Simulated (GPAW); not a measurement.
# 1T-TiO2 monolayer in an electric field

How does 1T-TiO2 monolayer screen a perpendicular field?

Main program and level: GPAW 26.7.0; GPAW, PAW setups; layer in a repeated cell with vacuum, relaxation of atoms and in-plane cell, in the first sound run; inputs show where later runs differ.

### Step 1. Set-up

The cell holds 3 atoms: 2 O and 1 Ti. Its edges and angles: a = 2.990 Å, b = 2.990 Å, c = 16.461 Å, α = 90.0°, β = 90.0°, γ = 120.0°. Vacuum lies along c.

### Step 2. Relaxation

The atoms are relaxed first, since the surface dipole, and with it the work function, follows the positions of the outer layers.

run.py

```python
import json
import numpy as np
from ase import Atoms
from ase.filters import FrechetCellFilter
from ase.optimize import BFGS
from gpaw import GPAW, PW

slab = Atoms(
    ['O', 'Ti', 'O'],
    positions=[
        [1.49500, 0.86314, 7.00000],
        [0.00000, 0.00000, 8.23060],
        [-0.00000, 1.72628, 9.46119]],
    cell=[[2.99, 0.0, 0.0], [-1.495, 2.58942, 0.0], [0.0, 0.0, 16.4612]],
    pbc=[True, True, True])

slab.calc = GPAW(mode=PW(600), xc='PBE', kpts={'size': (12, 12, 1), 'gamma': True},
                 occupations={'name': 'fermi-dirac', 'width': 0.05}, nbands='160%',
                 convergence={'density': 1e-05}, maxiter=200,
                 symmetry={'tolerance': 1e-3}, txt='slab.txt')
result = {}
# The in-plane cell is free; stress needs a cell that repeats along all three vectors
path = []
opt = BFGS(FrechetCellFilter(slab, mask=[1, 1, 0, 0, 0, 1]), maxstep=0.2)
opt.attach(lambda: path.append((slab.get_potential_energy(), slab.positions.tolist(), slab.get_forces().tolist())))
result['relaxed'] = bool(opt.run(fmax=0.02, steps=45))
result['path'] = path
result['cell'] = slab.cell.tolist()
print('in-plane lattice', slab.cell.cellpar().round(4)[[0, 1, 5]])
energy = slab.get_potential_energy()
fermi = slab.calc.get_fermi_level()
v = slab.calc.get_electrostatic_potential().mean((0, 1)) - fermi
n = slab.calc.get_pseudo_density().mean((0, 1))
L = slab.cell[2, 2]
z = np.arange(len(v)) * L / len(v)
low, high = slab.positions[:, 2].min(), slab.positions[:, 2].max()
below, above = np.interp([low - 4.8, high + 4.8], z, v)
slopes = [np.interp(x, z, np.gradient(v, z)) for x in (low - 4.8, high + 4.8)]
eps = np.array([[slab.calc.get_eigenvalues(k, s) for k in range(len(slab.calc.get_ibz_k_points()))]
                for s in range(slab.calc.get_number_of_spins())]) - fermi
top, bottom = eps[eps < 0].max(), eps[eps > 0].min()
dipole = slab.get_dipole_moment()[2]
print(f'energy {energy:.4f} eV, Fermi level {fermi:.4f} eV, dipole {dipole:.5f} e A')
print(f'potential 4.8 A off the faces, from the Fermi level: lower {below:.4f} eV, upper {above:.4f} eV')
print(f'slope of the potential there: lower {slopes[0]:.5f}, upper {slopes[1]:.5f} eV/A')
print(f'nearest levels on the mesh: {top:.4f} and {bottom:.4f} eV')
print('magnetic moment', round(slab.get_magnetic_moment(), 3))
result.update(energy=energy, fermi=fermi, dipole=dipole, below=below, above=above, slopes=slopes, edges=[top, bottom],
              z=z.tolist(), v=v.tolist(), n=n.tolist(), positions=slab.positions.tolist(),
              forces=slab.get_forces(apply_constraint=False).tolist(), moments=slab.get_magnetic_moments().tolist())
json.dump(result, open('result.json', 'w'))
```

The run is started by

```console
OMP_NUM_THREADS=1 OPENBLAS_NUM_THREADS=1 python run.py
```

The log of the run:

```text
Step          Energy          fmax
BFGS:    0      -24.433859        4.127688
BFGS:    1      -24.915740        3.301940
BFGS:    2      -25.459723        1.062664
BFGS:    3      -25.530291        0.371637
BFGS:    4      -25.539138        0.318151
BFGS:    5      -25.560733        0.262802
BFGS:    6      -25.575807        0.113820
BFGS:    7      -25.582384        0.030750
BFGS:    8      -25.582688        0.003928
in-plane lattice [  2.9578   2.9578 120.    ]
energy -25.5827 eV, Fermi level -3.6189 eV, dipole -0.00005 e A
potential 4.8 A off the faces, from the Fermi level: lower 6.9426 eV, upper 6.9430 eV
slope of the potential there: lower -0.00062, upper 0.00046 eV/A
nearest levels on the mesh: -1.4831 and 1.3448 eV
magnetic moment 0.0
```

The job ended after 3.8 min (1 thread of Arm Neoverse V2, shared host; peak memory 0.27 GiB).

Numbers from this step:

```yaml
dipole_along_the_normal: -5.44e-5 e·Å
levels_nearest_the_fermi_level_on_the_mesh: -1.483, 1.345 eV from the Fermi level
```

Table of electrostatic potential energy of an electron (without an applied field's), less the Fermi level, planar mean by z:

z (Å), electrostatic potential energy of an electron (without an applied field's), less the Fermi level, planar mean (eV) and a bar from the least value:
```
        0        6.9 ##############################
        1        6.9 ##############################
        2        6.9 ##############################
        3        6.9 ##############################
        4        6.9 ##############################
        5        6.9 ##############################
        6        6.7 ##############################
        7       -4.6 ################
        8      -16.9 
        9      -11.1 #######
       10        5.4 ############################
       11        6.9 ##############################
       12        6.9 ##############################
       13        6.9 ##############################
       14        6.9 ##############################
       15        6.9 ##############################
       16        6.9 ##############################
```

The pseudo valence density, planar mean by z:

```
z (Å)  pseudo valence density, planar mean (e/Å³)
  4.5                                      9.7e-5
  5.0                                      5.6e-4
  5.5                                     0.00335
  6.0                                      0.0212
  6.5                                       0.148
  7.0                                       0.750
  7.5                                       0.939
  8.0                                        1.37
  8.5                                        1.29
  9.0                                       0.957
  9.5                                       0.689
 10.0                                       0.131
 10.5                                      0.0189
 11.0                                     0.00293
 11.5                                      4.8e-4
 12.0                                      8.3e-5
```

The relaxation lowered the energy of the cell by 1.15 eV (energies extrapolated to zero smearing; the optimiser's log prints free energies). The largest force left on a free atom is 0.0039 eV/Å.

### Step 3. Plane waves, PBE

The work function is the vacuum plateau of the electrostatic potential less the Fermi level; a dipole layer lets the two faces have plateaus of their own.

This step: GPAW, PAW setups; slab in vacuum (GPAW 26.7.0).

The cell differs from the one that the last finished run ended in (c 16.461 → 15.967 Å).

Changes to run.py since step 2:

```diff
@@ -3,4 +3,2 @@
 from ase import Atoms
-from ase.filters import FrechetCellFilter
-from ase.optimize import BFGS
 from gpaw import GPAW, PW
@@ -10,21 +8,14 @@
     positions=[
-        [1.49500, 0.86314, 7.00000],
-        [0.00000, 0.00000, 8.23060],
-        [-0.00000, 1.72628, 9.46119]],
-    cell=[[2.99, 0.0, 0.0], [-1.495, 2.58942, 0.0], [0.0, 0.0, 16.4612]],
-    pbc=[True, True, True])
+        [1.47888, 0.85383, 7.00000],
+        [0.00000, 0.00000, 7.98329],
+        [0.00000, 1.70767, 8.96657]],
+    cell=[[2.95776, 0.0, 0.0], [-1.47888, 2.5615, 0.0], [0.0, 0.0, 15.9666]],
+    pbc=[True, True, False])
 
-slab.calc = GPAW(mode=PW(600), xc='PBE', kpts={'size': (12, 12, 1), 'gamma': True},
+slab.calc = GPAW(mode=PW(500), xc='PBE', kpts={'size': (12, 12, 1), 'gamma': True},
                  occupations={'name': 'fermi-dirac', 'width': 0.05}, nbands='160%',
                  convergence={'density': 1e-05}, maxiter=200,
+                 poissonsolver={'dipolelayer': 'xy'},
                  symmetry={'tolerance': 1e-3}, txt='slab.txt')
 result = {}
-# The in-plane cell is free; stress needs a cell that repeats along all three vectors
-path = []
-opt = BFGS(FrechetCellFilter(slab, mask=[1, 1, 0, 0, 0, 1]), maxstep=0.2)
-opt.attach(lambda: path.append((slab.get_potential_energy(), slab.positions.tolist(), slab.get_forces().tolist())))
-result['relaxed'] = bool(opt.run(fmax=0.02, steps=45))
-result['path'] = path
-result['cell'] = slab.cell.tolist()
-print('in-plane lattice', slab.cell.cellpar().round(4)[[0, 1, 5]])
 energy = slab.get_potential_energy()
```

The log of the run:

```text
energy -24.8850 eV, Fermi level -3.8842 eV, dipole -0.00023 e A
potential 4.8 A off the faces, from the Fermi level: lower 7.3111 eV, upper 7.3167 eV
slope of the potential there: lower -0.00187, upper 0.00187 eV/A
nearest levels on the mesh: -1.1111 and 1.7171 eV
magnetic moment 0.0
```

Run time: 18 s. Hardware: 1 thread; peak memory 0.18 GiB.

Numbers from this step:

| Property | Result |
| --- | --- |
| dipole along the normal | -2.32e-4 e·Å |
| levels nearest the Fermi level on the mesh | -1.111, 1.717 eV from the Fermi level |
| upper work function | 7.317 eV |
| lower work function | 7.311 eV |
| upper ionisation energy | 8.428 eV |

Electrostatic potential energy of an electron (without an applied field's), less the Fermi level, planar mean against z:

```
z (Å)  electrostatic potential energy of an electron (without an applied field's), less the Fermi level, planar mean (eV)
    0                                                                                                                7.31
    1                                                                                                                7.31
    2                                                                                                                7.31
    3                                                                                                                7.31
    4                                                                                                                7.31
    5                                                                                                                7.29
    6                                                                                                                6.60
    7                                                                                                               -11.3
    8                                                                                                               -19.4
    9                                                                                                               -10.8
   10                                                                                                                6.69
   11                                                                                                                7.30
   12                                                                                                                7.31
   13                                                                                                                7.32
   14                                                                                                                7.32
   15                                                                                                                7.32
```

Pseudo valence density, planar mean against z:

```
z (Å)  pseudo valence density, planar mean (e/Å³)
 0.00                                           0
 0.57                                           0
 1.14                                           0
 1.71                                           0
 2.09                                           0
 2.66                                           0
 3.23                                      4.1e-6
 3.80                                      2.1e-5
 4.37                                      1.4e-4
 4.94                                     0.00108
 5.51                                     0.00865
 5.89                                      0.0359
 6.46                                       0.322
 7.03                                        1.02
 7.60                                        1.08
 8.17                                        1.45
 8.74                                       0.951
 9.31                                       0.595
 9.88                                      0.0759
10.26                                      0.0175
10.83                                     0.00214
11.40                                      2.8e-4
11.97                                      4.1e-5
12.55                                      7.5e-6
13.12                                      2.4e-6
13.69                                           0
14.07                                           0
14.64                                           0
15.21                                           0
15.78                                           0
```

The layer is gapped, so the Fermi level lies somewhere inside the gap, set by smearing and numerics, and these work functions are no property of the material; the band edges below the vacuum level are. The potential is flat to 0.002 eV/Å where it is read, so the vacuum is wide enough.

### Step 4. Field on

A uniform field along the normal polarises the slab; the atoms stay fixed, so this is the electronic response alone.

Changes to run.py since step 3:

```diff
@@ -4,2 +4,3 @@
 from gpaw import GPAW, PW
+from gpaw.external import ConstantElectricField
 
@@ -18,2 +19,3 @@
                  poissonsolver={'dipolelayer': 'xy'},
+                 external=ConstantElectricField(-0.2, [0, 0, 1]),
                  symmetry={'tolerance': 1e-3}, txt='slab.txt')
```

The log of the run:

```text
energy -24.8876 eV, Fermi level -3.5741 eV, dipole -0.02547 e A
potential 4.8 A off the faces, from the Fermi level: lower 6.6999 eV, upper 7.3082 eV
slope of the potential there: lower -0.00187, upper 0.00187 eV/A
nearest levels on the mesh: -1.4220 and 1.4061 eV
magnetic moment 0.0
```

Elapsed: 62 s, on 1 thread; peak memory 0.3 GiB.

Numbers from this step:

| Property | Result |
| --- | --- |
| dipole along the normal | -0.02547 e·Å |
| levels nearest the Fermi level on the mesh | -1.422, 1.406 eV from the Fermi level |
| potential below the slab, the applied field's own ramp left out | 6.700 eV from the Fermi level |
| potential above the slab, the applied field's own ramp left out | 7.308 eV from the Fermi level |

The electrostatic potential energy of an electron (without an applied field's), less the Fermi level, planar mean by z:

z (Å), electrostatic potential energy of an electron (without an applied field's), less the Fermi level, planar mean (eV) and a bar from the least value:
```
      0.0        7.0 ##############################
      0.5        6.7 #############################
      1.0        6.7 #############################
      1.5        6.7 #############################
      2.0        6.7 #############################
      2.5        6.7 #############################
      3.0        6.7 #############################
      3.5        6.7 #############################
      4.0        6.7 #############################
      4.5        6.7 #############################
      5.0        6.7 #############################
      5.5        6.6 #############################
      6.0        6.0 #############################
      6.5        2.0 ########################
      7.0      -11.8 #########
      7.5      -11.6 #########
      8.0      -19.7 
      8.5      -11.0 ##########
      9.0      -11.0 ##########
      9.5        3.1 #########################
     10.0        6.7 #############################
     10.5        7.2 ##############################
     11.0        7.3 ##############################
     11.5        7.3 ##############################
     12.0        7.3 ##############################
     12.5        7.3 ##############################
     13.0        7.3 ##############################
     13.5        7.3 ##############################
     14.0        7.3 ##############################
     14.5        7.3 ##############################
     15.0        7.3 ##############################
     15.5        7.3 ##############################
```

Force by atom:

```
atom  x (eV/Å)  y (eV/Å)  z (eV/Å)   size
  O1     0.000     0.000     0.095  0.095
 Ti2     0.000     0.000    -0.138  0.138
  O3     0.000     0.000     0.043  0.043
```

The dipole is now -0.0255 e Å, against -2.3e-4 in the run without a field.

[end of part 1 of 2]

[Logs are printed without paths, hosts, clocks, repeated set-up lines and the standing remarks that a program may print on its own settings, such as how far it seeks lower states.]

[Hosts, paths, dates, database ids (printed as entryN), source tags and the programs' standing remarks are cut or masked in the printed files.]
